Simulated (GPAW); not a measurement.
Records of electronic-structure calculations.

Ballistic transport through a carbon nanotube (4, 4); one C replaced by Fe, cheap and dear. The cell holds 192 atoms: 191 C and 1 Fe. Cell: a = 13.424 Å, b = 13.424 Å, c = 29.514 Å, α = 90.0°, β = 90.0°, γ = 90.0°. Regions: left lead, 80 atoms (80 C); channel, 32 atoms (31 C and 1 Fe); right lead, 80 atoms (80 C). Vacuum lies along a and b. The structure is stacked along c, and the current runs across the ab planes. The calculation used GPAW LCAO, PAW setups; Landauer transmission from Green's functions with principal layers (ASE), zero bias (and 1 further level or step) in GPAW 26.7.0, with szp(dzp) basis, PBE, grid spacing 0.18 Å, smearing width 0.1 eV, energies (-2, 2, 0.05) eV, broadening 0.0001 eV, 1×1×3 SCF mesh, 15 k-points along the leads, period 7.37854 Å, temperature 200 K, bias (0.1, 0.2, 0.5, 1, 1.5, 2) V, collinear spin, repeats 2, starting moments on C and Fe, summing to 5 μB in one of its runs. The conductance is 1.73 G₀, the transmission at the Fermi level, mean of the spins is 1.74 and the thermopower is about 0 (under 1.5 μV/K). It took 4 runs, 4.4 h in all on 1 thread of Arm Neoverse V1, shared host (the runs of this entry). In the szp basis the junction conducts 1.73 G₀ at 200 K, with T = 1.74 as the mean of the two spins at the Fermi level; the sz basis reaches that conductance within 10 %. Measured against the first run (szp), the nearest curve is that of szp-LDA (r.m.s. 0.39) and the farthest that of sz (1.8). The geometry was built from estimated bond lengths and not relaxed, so the numbers describe this model structure. The currents use the zero-bias T(E) throughout, which holds only while the bias is small against the distance to the nearest feature. One magnetic start was tried; another order may lie lower.

[Hosts, paths, dates, database ids (printed as entryN), source tags and the programs' standing remarks are cut or masked in the printed files.]
